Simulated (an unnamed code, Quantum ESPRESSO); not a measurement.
# V(100), 5 layers, one monolayer of Sn on bridge sites: vacuum level and surface dipole, part 5 of 6

How much energy does it take to lift an electron out of V(100), 5 layers, one monolayer of Sn on bridge sites, and how far do the settings matter?

Quantum ESPRESSO 7.5; plane-wave DFT, PBE, GBRV ultrasoft pseudopotentials; geometry and cross-check by the unnamed code with PAW datasets.

So far. Step 8 (SCF with pw.x: open boundaries by the effective …): More iterations help only where the error still falls; otherwise the mixing, the start or the set-up has to change. Step 9 (Ground state: vdW-DF-cx, GBRV ultrasoft): The vacuum levels are read from the outermost 0.7 Å of the cell on either side.

## (10) Ground state: revPBE, GBRV ultrasoft

Level of this step: plane-wave DFT, revPBE, GBRV ultrasoft pseudopotentials made under PBE (Quantum ESPRESSO 7.5). input_dft overrides the functional of the files.

gbrv-revpbe.in reads:

```
&control
  prefix = 'gbrv-revpbe'
  outdir = './out'
  pseudo_dir = './pseudo'
  calculation = 'scf'
  tprnfor = .true.
/
&system
  ibrav = 0
  nat = 6
  ntyp = 2
  ecutwfc = 40
  ecutrho = 200
  input_dft = 'revpbe'
  occupations = 'smearing'
  smearing = 'mv'
  degauss = 0.02
  assume_isolated = 'esm'
  esm_bc = 'bc1'
/
&electrons
  conv_thr = 1e-07
  mixing_beta = 0.4
  electron_maxstep = 120
  mixing_mode = 'local-TF'
/
ATOMIC_SPECIES
  V   50.9415  v_pbe_v1.4.uspp.F.UPF
  Sn  118.7100  sn_pbe_v1.4.uspp.F.UPF
CELL_PARAMETERS angstrom
  3.02000000000000 0.00000000000000 0.00000000000000
  0.00000000000000 3.02000000000000 0.00000000000000
  0.00000000000000 0.00000000000000 25.04000000000000
ATOMIC_POSITIONS crystal
  V   0.000000000000 0.000000000000 -0.167485857749
  V   0.500000000000 0.500000000000 -0.107182343449
  V   0.000000000000 0.000000000000 -0.046878829049
  V   0.500000000000 0.500000000000 0.013183636974
  V   0.000000000000 0.000000000000 0.066157308379
  Sn  0.500000000000 0.000000000000 0.167485857749
K_POINTS automatic
  8 8 1 0 0 0
```

On the command line:

```console
> OMP_NUM_THREADS=1 mpirun -n 4 pw.x -nk 4 -in gbrv-revpbe.in > gbrv-revpbe.out
```

Output:

```text
[banner, memory and clock lines left out]
Program PWSCF v.7.5 starts
[citation notice left out]

[...]
Message from routine setup:
[...]
bravais-lattice index     =            0
     lattice parameter (alat)  =       5.7070  a.u.
     unit-cell volume          =    1541.1496 (a.u.)^3
     number of atoms/cell      =            6
     number of atomic types    =            2
     number of electrons       =        79.00
     number of Kohn-Sham states=           48
     kinetic-energy cutoff     =      40.0000  Ry
     charge density cutoff     =     200.0000  Ry
     scf convergence threshold =      1.0E-07
     mixing beta               =       0.4000
     number of iterations used =            8  local-TF  mixing
     Exchange-correlation= REVPBE
                           (   1   4   4   4   0   0   0)

     Effective Screening Medium Method
     Boundary Conditions: Vacuum-Slab-Vacuum
     total charge in unit cell        =   0.0000
     grid points for fit at edges     =        4

[...]
PseudoPot. # 1 for V  read from file:
     ./pseudo/v_pbe_v1.4.uspp.F.UPF
     Pseudo is Ultrasoft + core correction, Zval = 13.0
     Generated by new atomic code, or converted to UPF format
     Using radial grid of  853 points,  6 beta functions with:
                l(1) =   0
                l(2) =   0
                l(3) =   1
                l(4) =   1
                l(5) =   2
                l(6) =   2
     Q(r) pseudized with  8 coefficients,  rinner =    1.100   1.100   1.100
                                                       1.100   1.100

     PseudoPot. # 2 for Sn read from file:
     ./pseudo/sn_pbe_v1.4.uspp.F.UPF
     Pseudo is Ultrasoft + core correction, Zval = 14.0
     Generated by new atomic code, or converted to UPF format
     Using radial grid of  891 points,  6 beta functions with:
                l(1) =   0
                l(2) =   0
                l(3) =   1
                l(4) =   1
                l(5) =   2
                l(6) =   2
     Q(r) pseudized with  8 coefficients,  rinner =    1.350   1.350   1.350
                                                       1.350   1.350

     atomic species   valence    mass     pseudopotential
     V                13.00    50.94150     V ( 1.00)
     Sn               14.00   118.71000     Sn( 1.00)

      4 Sym. Ops. (no inversion) found

[...]
number of k points=    25  Marzari-Vanderbilt smearing, width (Ry)=  0.0200
[...]
Dense  grid:    73577 G-vectors     FFT dimensions: (  25,  25, 216)

     Smooth grid:    52827 G-vectors     FFT dimensions: (  24,  24, 192)

     Check: negative core charge=   -0.000003

     Initial potential from superposition of free atoms

     starting charge      77.9938, renormalised to      79.0000

     negative rho (up, down):  6.648E-03 0.000E+00
     Starting wfcs are   59 randomized atomic wfcs

     Self-consistent Calculation

     iteration #  1     ecut=    40.00 Ry     beta= 0.40
     Davidson diagonalization with overlap
     c_bands:  3 eigenvalues not converged
     c_bands:  2 eigenvalues not converged
     c_bands:  5 eigenvalues not converged
     ethr =  1.00E-02,  avg # of iterations = 40.1

     negative rho (up, down):  2.277E+00 0.000E+00

     total energy              =     115.58293326 Ry
     estimated scf accuracy    <    4509.86763957 Ry

     iteration #  2     ecut=    40.00 Ry     beta= 0.40
[...]
c_bands:  1 eigenvalues not converged
[...]
negative rho (up, down):  7.767E-01 0.000E+00

[...]
total energy              =    -590.51182526 Ry
     estimated scf accuracy    <   17291.15604145 Ry

     iteration #  3     ecut=    40.00 Ry     beta= 0.40
[...]
c_bands:  4 eigenvalues not converged
     c_bands:  5 eigenvalues not converged
     c_bands:  5 eigenvalues not converged
     c_bands:  4 eigenvalues not converged
[...]
negative rho (up, down):  8.287E-01 0.000E+00

[...]
total energy              =    -854.48594516 Ry
     estimated scf accuracy    <     492.71322439 Ry

     iteration #  4     ecut=    40.00 Ry     beta= 0.40
[...]
c_bands:  2 eigenvalues not converged
     c_bands:  4 eigenvalues not converged
     c_bands:  3 eigenvalues not converged
     c_bands:  4 eigenvalues not converged
     c_bands:  5 eigenvalues not converged
     c_bands:  4 eigenvalues not converged
[...]
negative rho (up, down):  6.716E-01 0.000E+00

[...]
total energy              =    -905.44100560 Ry
     estimated scf accuracy    <     451.08912423 Ry

     iteration #  5     ecut=    40.00 Ry     beta= 0.40
[...]
negative rho (up, down):  8.424E-01 0.000E+00

[...]
total energy              =    -908.77541746 Ry
     estimated scf accuracy    <     494.38339464 Ry

     iteration #  6     ecut=    40.00 Ry     beta= 0.40
[...]
negative rho (up, down):  9.279E-01 0.000E+00

[...]
total energy              =    -895.02818219 Ry
     estimated scf accuracy    <     573.35832190 Ry

[...]
iteration # 90     ecut=    40.00 Ry     beta= 0.40
[...]
negative rho (up, down):  8.023E-03 0.000E+00

[...]
total energy              =    -884.66193912 Ry
     estimated scf accuracy    <       0.00001162 Ry

     iteration # 91     ecut=    40.00 Ry     beta= 0.40
[...]
negative rho (up, down):  8.022E-03 0.000E+00

[...]
total energy              =    -884.66194128 Ry
     estimated scf accuracy    <       0.00000016 Ry

     iteration # 92     ecut=    40.00 Ry     beta= 0.40
[...]
negative rho (up, down):  8.022E-03 0.000E+00

[...]
total energy              =    -884.66194658 Ry
     estimated scf accuracy    <       0.00000024 Ry

     iteration # 93     ecut=    40.00 Ry     beta= 0.40
[...]
negative rho (up, down):  8.035E-03 0.000E+00

[...]
End of self-consistent calculation

          k = 0.0000 0.0000 0.0000 (  6563 PWs)   bands (ev):

   -68.3067 -68.0333 -67.8887 -67.7456 -67.5449 -42.2018 -42.0831 -42.0805
   -41.9250 -41.8962 -41.8637 -41.8265 -41.6952 -41.6893 -41.5964 -41.4486
   -41.4455 -41.3302 -41.2057 -41.2049 -25.5476 -25.3330 -25.1598 -25.1458
   -25.1161 -13.7139 -10.1371  -8.8360  -7.4581  -6.8977  -6.7707  -6.5520
    -6.1510  -5.4753  -4.7777  -4.0170  -3.7883  -3.7881  -3.7171  -3.6184
    -3.6050  -3.3659  -3.3432  -3.2602  -3.1935  -2.4020  -2.3841  -2.3746

          k = 0.0000 0.1250 0.0000 (  6559 PWs)   bands (ev):

   -68.3030 -68.0261 -67.8817 -67.7483 -67.5501 -42.2072 -42.1109 -42.0750
   -41.9648 -41.9182 -41.8463 -41.7987 -41.7512 -41.6814 -41.5485 -41.4764
   -41.4535 -41.3069 -41.2228 -41.2203 -25.5113 -25.3139 -25.1660 -25.1581
   -25.1327 -13.4570  -9.8426  -8.5806  -7.2834  -6.7609  -6.5995  -6.4625
    -5.9983  -5.3366  -4.8348  -4.1331  -4.1248  -4.0107  -3.8786  -3.6654
    -3.5794  -3.5265  -3.4337  -2.8656  -2.8238  -2.6966  -2.4717  -1.9772

[...]
the Fermi energy is    -4.0237 ev

!    total energy              =    -884.66193485 Ry
     estimated scf accuracy    <       0.00000009 Ry
     smearing contrib. (-TS)   =       0.00037300 Ry
     internal energy E=F+TS    =    -884.66230785 Ry

     The total energy is F=E-TS. E is the sum of the following terms:
     one-electron contribution =   14465.68092111 Ry
     hartree contribution      =   -7249.11241260 Ry
     xc contribution           =    -141.22062380 Ry
     ewald contribution        =   -7960.01019256 Ry

     convergence has been achieved in  93 iterations

     negative rho (up, down):  8.035E-03 0.000E+00

     Forces acting on atoms (cartesian axes, Ry/au):

     atom    1 type  1   force =     0.00000000    0.00000000    0.04345456
     atom    2 type  1   force =     0.00000000    0.00000000   -0.04022653
     atom    3 type  1   force =     0.00000000    0.00000000   -0.00921337
     atom    4 type  1   force =     0.00000000    0.00000000    0.00154615
     atom    5 type  1   force =     0.00000000    0.00000000    0.00007070
     atom    6 type  2   force =     0.00000000    0.00000000    0.00434448

     Total force =     0.060105     Total SCF correction =     0.001923

[...]
```

This step gave:

- free energy: -12036.4388 eV
- Fermi energy: -4.024 eV
- vacuum line at the lower end of the cell, over the Fermi level: 3.690 eV
- vacuum line at the upper end of the cell, over the Fermi level: 4.358 eV

The potential energy, planar mean oscillates, so the rows of the table below give means over windows of 1.51 Å about each position, cut where the curve ends. Its maxima inside the range that stand out by 2 % of the span (Å: eV): -3.5: -6.08, -2.0: -6.09, -0.5: -6.17, 0.9: -9.13, 2.9: 0.725. Its minima: -4.2: -14.4, -2.7: -14.1, -1.2: -14.2, 0.3: -14.3, 1.6: -14.6, 4.2: -17.0.

Electrostatic potential energy of an electron; zero at the Fermi level. Table of potential energy, planar mean by z; means over each step:

| z (Å) | potential energy, planar mean (eV) |
| --- | --- |
| -11.76 | 3.69 |
| -10.25 | 3.69 |
| -8.74 | 3.69 |
| -7.23 | 3.61 |
| -5.72 | 1.90 |
| -4.21 | -9.73 |
| -2.71 | -10.1 |
| -1.20 | -10.2 |
| 0.31 | -10.7 |
| 1.82 | -9.42 |
| 3.33 | -5.28 |
| 4.85 | -7.18 |
| 6.35 | 3.92 |
| 7.86 | 4.35 |
| 9.37 | 4.36 |
| 10.88 | 4.36 |
| 12.39 | 4.36 |

## (11) SCF with pw.x: PBEsol, PseudoDojo norm-conserving

Level of this step: plane-wave DFT, PBEsol, PseudoDojo norm-conserving pseudopotentials (Quantum ESPRESSO 7.5).

dojo-pbesol.in is the input of step 10 with these lines changed:

```diff
@@ -1,3 +1,3 @@
 &control
-  prefix = 'gbrv-revpbe'
+  prefix = 'dojo-pbesol'
   outdir = './out'
@@ -11,5 +11,4 @@
   ntyp = 2
-  ecutwfc = 40
-  ecutrho = 200
-  input_dft = 'revpbe'
+  ecutwfc = 76
+  ecutrho = 304
   occupations = 'smearing'
@@ -27,4 +26,4 @@
 ATOMIC_SPECIES
-  V   50.9415  v_pbe_v1.4.uspp.F.UPF
-  Sn  118.7100  sn_pbe_v1.4.uspp.F.UPF
+  V   50.9415  V.dojo-sr-pbesol-0.4.1-standard.upf
+  Sn  118.7100  Sn.dojo-sr-pbesol-0.4.1-standard.upf
 CELL_PARAMETERS angstrom
```

On the command line:

```console
> OMP_NUM_THREADS=1 mpirun -n 4 pw.x -nk 4 -in dojo-pbesol.in > dojo-pbesol.out
```

Output:

```text
[banner, memory and clock lines left out]
Program PWSCF v.7.5 starts
[citation notice left out]

[...]
Message from routine setup:
[...]
bravais-lattice index     =            0
     lattice parameter (alat)  =       5.7070  a.u.
     unit-cell volume          =    1541.1496 (a.u.)^3
     number of atoms/cell      =            6
     number of atomic types    =            2
     number of electrons       =        79.00
     number of Kohn-Sham states=           48
     kinetic-energy cutoff     =      76.0000  Ry
     charge density cutoff     =     304.0000  Ry
     scf convergence threshold =      1.0E-07
     mixing beta               =       0.4000
     number of iterations used =            8  local-TF  mixing
     Exchange-correlation= PBESOL
                           (   1   4  10   8   0   0   0)

     Effective Screening Medium Method
     Boundary Conditions: Vacuum-Slab-Vacuum
     total charge in unit cell        =   0.0000
     grid points for fit at edges     =        4

[...]
PseudoPot. # 1 for V  read from file:
     ./pseudo/V.dojo-sr-pbesol-0.4.1-standard.upf
     Pseudo is Norm-conserving + core correction, Zval = 13.0
     Generated using ONCVPSP code by D. R. Hamann
     Using radial grid of 1536 points,  6 beta functions with:
                l(1) =   0
                l(2) =   0
                l(3) =   1
                l(4) =   1
                l(5) =   2
                l(6) =   2

     PseudoPot. # 2 for Sn read from file:
     ./pseudo/Sn.dojo-sr-pbesol-0.4.1-standard.upf
     Pseudo is Norm-conserving + core correction, Zval = 14.0
     Generated using ONCVPSP code by D. R. Hamann
     Using radial grid of 1628 points,  6 beta functions with:
                l(1) =   0
                l(2) =   0
                l(3) =   1
                l(4) =   1
                l(5) =   2
                l(6) =   2

     atomic species   valence    mass     pseudopotential
     V                13.00    50.94150     V ( 1.00)
     Sn               14.00   118.71000     Sn( 1.00)

      4 Sym. Ops. (no inversion) found

[...]
number of k points=    25  Marzari-Vanderbilt smearing, width (Ry)=  0.0200
[...]
Dense  grid:   137999 G-vectors     FFT dimensions: (  32,  32, 270)

     Initial potential from superposition of free atoms

     starting charge      78.9938, renormalised to      79.0000

     negative rho (up, down):  5.245E-05 0.000E+00
     Starting wfcs are   59 randomized atomic wfcs

     Self-consistent Calculation

     iteration #  1     ecut=    76.00 Ry     beta= 0.40
     Davidson diagonalization with overlap
     ethr =  1.00E-02,  avg # of iterations =  1.3

     total energy              =    -893.18751160 Ry
     estimated scf accuracy    <      13.63911357 Ry

     iteration #  2     ecut=    76.00 Ry     beta= 0.40
[...]
total energy              =    -893.56937134 Ry
     estimated scf accuracy    <       3.54335047 Ry

     iteration #  3     ecut=    76.00 Ry     beta= 0.40
[...]
total energy              =    -893.41185574 Ry
     estimated scf accuracy    <       2.60254863 Ry

     iteration #  4     ecut=    76.00 Ry     beta= 0.40
[...]
total energy              =    -894.00881754 Ry
     estimated scf accuracy    <       1.47441192 Ry

     iteration #  5     ecut=    76.00 Ry     beta= 0.40
[...]
total energy              =    -894.36191183 Ry
     estimated scf accuracy    <       1.17866832 Ry

     iteration #  6     ecut=    76.00 Ry     beta= 0.40
[...]
negative rho (up, down):  4.237E-04 0.000E+00

[...]
total energy              =    -893.89236682 Ry
     estimated scf accuracy    <       0.99605134 Ry

[...]
iteration # 52     ecut=    76.00 Ry     beta= 0.40
[...]
total energy              =    -894.28012186 Ry
     estimated scf accuracy    <       0.00000038 Ry

     iteration # 53     ecut=    76.00 Ry     beta= 0.40
[...]
total energy              =    -894.28010954 Ry
     estimated scf accuracy    <       0.00000017 Ry

     iteration # 54     ecut=    76.00 Ry     beta= 0.40
[...]
c_bands:  3 eigenvalues not converged
[...]
total energy              =    -894.28011305 Ry
     estimated scf accuracy    <       0.00000018 Ry

     iteration # 55     ecut=    76.00 Ry     beta= 0.40
[...]
c_bands:  2 eigenvalues not converged
[...]
End of self-consistent calculation

          k = 0.0000 0.0000 0.0000 ( 17171 PWs)   bands (ev):

   -68.2395 -67.9578 -67.8117 -67.6653 -67.4649 -42.2470 -42.1300 -42.1276
   -41.9653 -41.9379 -41.9086 -41.8707 -41.7367 -41.7308 -41.6357 -41.4862
   -41.4832 -41.3644 -41.2421 -41.2410 -25.6525 -25.4350 -25.2608 -25.2421
   -25.2136 -13.9408 -10.3632  -9.0554  -7.6680  -7.1283  -6.9976  -6.7637
    -6.3754  -5.6778  -4.9919  -4.2251  -3.9874  -3.9870  -3.9134  -3.8180
    -3.8044  -3.5641  -3.5437  -3.4522  -3.4066  -2.5861  -2.5690  -2.5563

          k = 0.0000 0.1250 0.0000 ( 17170 PWs)   bands (ev):

   -68.2357 -67.9504 -67.8045 -67.6681 -67.4703 -42.2526 -42.1587 -42.1217
   -42.0082 -41.9591 -41.8906 -41.8418 -41.7934 -41.7229 -41.5871 -41.5142
   -41.4913 -41.3408 -41.2597 -41.2567 -25.6162 -25.4151 -25.2626 -25.2591
   -25.2305 -13.6842 -10.0679  -8.8000  -7.4944  -6.9896  -6.8251  -6.6773
    -6.2187  -5.5388  -5.0466  -4.3350  -4.3318  -4.2122  -4.0819  -3.8632
    -3.7774  -3.7310  -3.6393  -3.0558  -3.0131  -2.8985  -2.6589  -2.1794

[...]
the Fermi energy is    -4.2257 ev

!    total energy              =    -894.28009433 Ry
     estimated scf accuracy    <       0.00000007 Ry
     smearing contrib. (-TS)   =       0.00033804 Ry
     internal energy E=F+TS    =    -894.28043237 Ry

     The total energy is F=E-TS. E is the sum of the following terms:
     one-electron contribution =   14479.02686488 Ry
     hartree contribution      =   -7256.62795479 Ry
     xc contribution           =    -156.66914990 Ry
     ewald contribution        =   -7960.01019256 Ry

     convergence has been achieved in  55 iterations

     Forces acting on atoms (cartesian axes, Ry/au):

     atom    1 type  1   force =     0.00000000    0.00000000    0.06328512
     atom    2 type  1   force =     0.00000000    0.00000000   -0.03902002
     atom    3 type  1   force =     0.00000000    0.00000000   -0.00845592
     atom    4 type  1   force =     0.00000000    0.00000000    0.00169707
     atom    5 type  1   force =     0.00000000    0.00000000   -0.01068440
     atom    6 type  2   force =     0.00000000    0.00000000   -0.00669341

     Total force =     0.075901     Total SCF correction =     0.001948

[...]
```

Read from the output:

| Quantity | Value |
| --- | --- |
| free energy | -12167.3005 eV |
| Fermi energy | -4.226 eV |
| vacuum line at the lower end of the cell, over the Fermi level | 3.894 eV |
| vacuum line at the upper end of the cell, over the Fermi level | 4.557 eV |

The potential energy, planar mean oscillates, so the rows of the table below give means over windows of 1.49 Å about each position, cut where the curve ends. Its maxima inside the range that stand out by 2 % of the span (Å: eV): -3.4: -5.49, -1.9: -5.53, -0.5: -5.65, 1.0: -8.34, 2.9: 0.986. Its minima: -4.2: -20.3, -2.7: -20.0, -1.2: -20.0, 0.4: -20.1, 1.7: -20.4, 4.2: -17.0.

Electrostatic potential energy of an electron; zero at the Fermi level. Table of potential energy, planar mean by z; means over each step:

z (Å), potential energy, planar mean (eV) and a bar from the least value:
```
   -11.78        3.9 #############################
   -10.29        3.9 #############################
    -8.79        3.9 #############################
    -7.30        3.8 #############################
    -5.81        2.4 ##########################
    -4.32      -11.5 ##
    -2.83      -12.1 #
    -1.34      -12.2 
     0.15      -12.5 
     1.64      -12.5 
     3.13       -2.8 #################
     4.62       -9.5 #####
     6.11        3.8 #############################
     7.60        4.5 ##############################
     9.09        4.6 ##############################
    10.58        4.6 ##############################
    12.07        4.6 ##############################
```

(Continued in part 6 of 6.)

[Logs are printed without paths, hosts, clocks, repeated set-up lines and the standing remarks that a program may print on its own settings, such as how far it seeks lower states.]

[Hosts, paths, dates, database ids (printed as entryN), source tags and the programs' standing remarks are cut or masked in the printed files.]

[Maps of the electrostatic potential energy from the unnamed code leave out the sawtooth potential of an applied field or a dipole correction, so their vacuum need not be flat; planar profiles and work functions include it.]
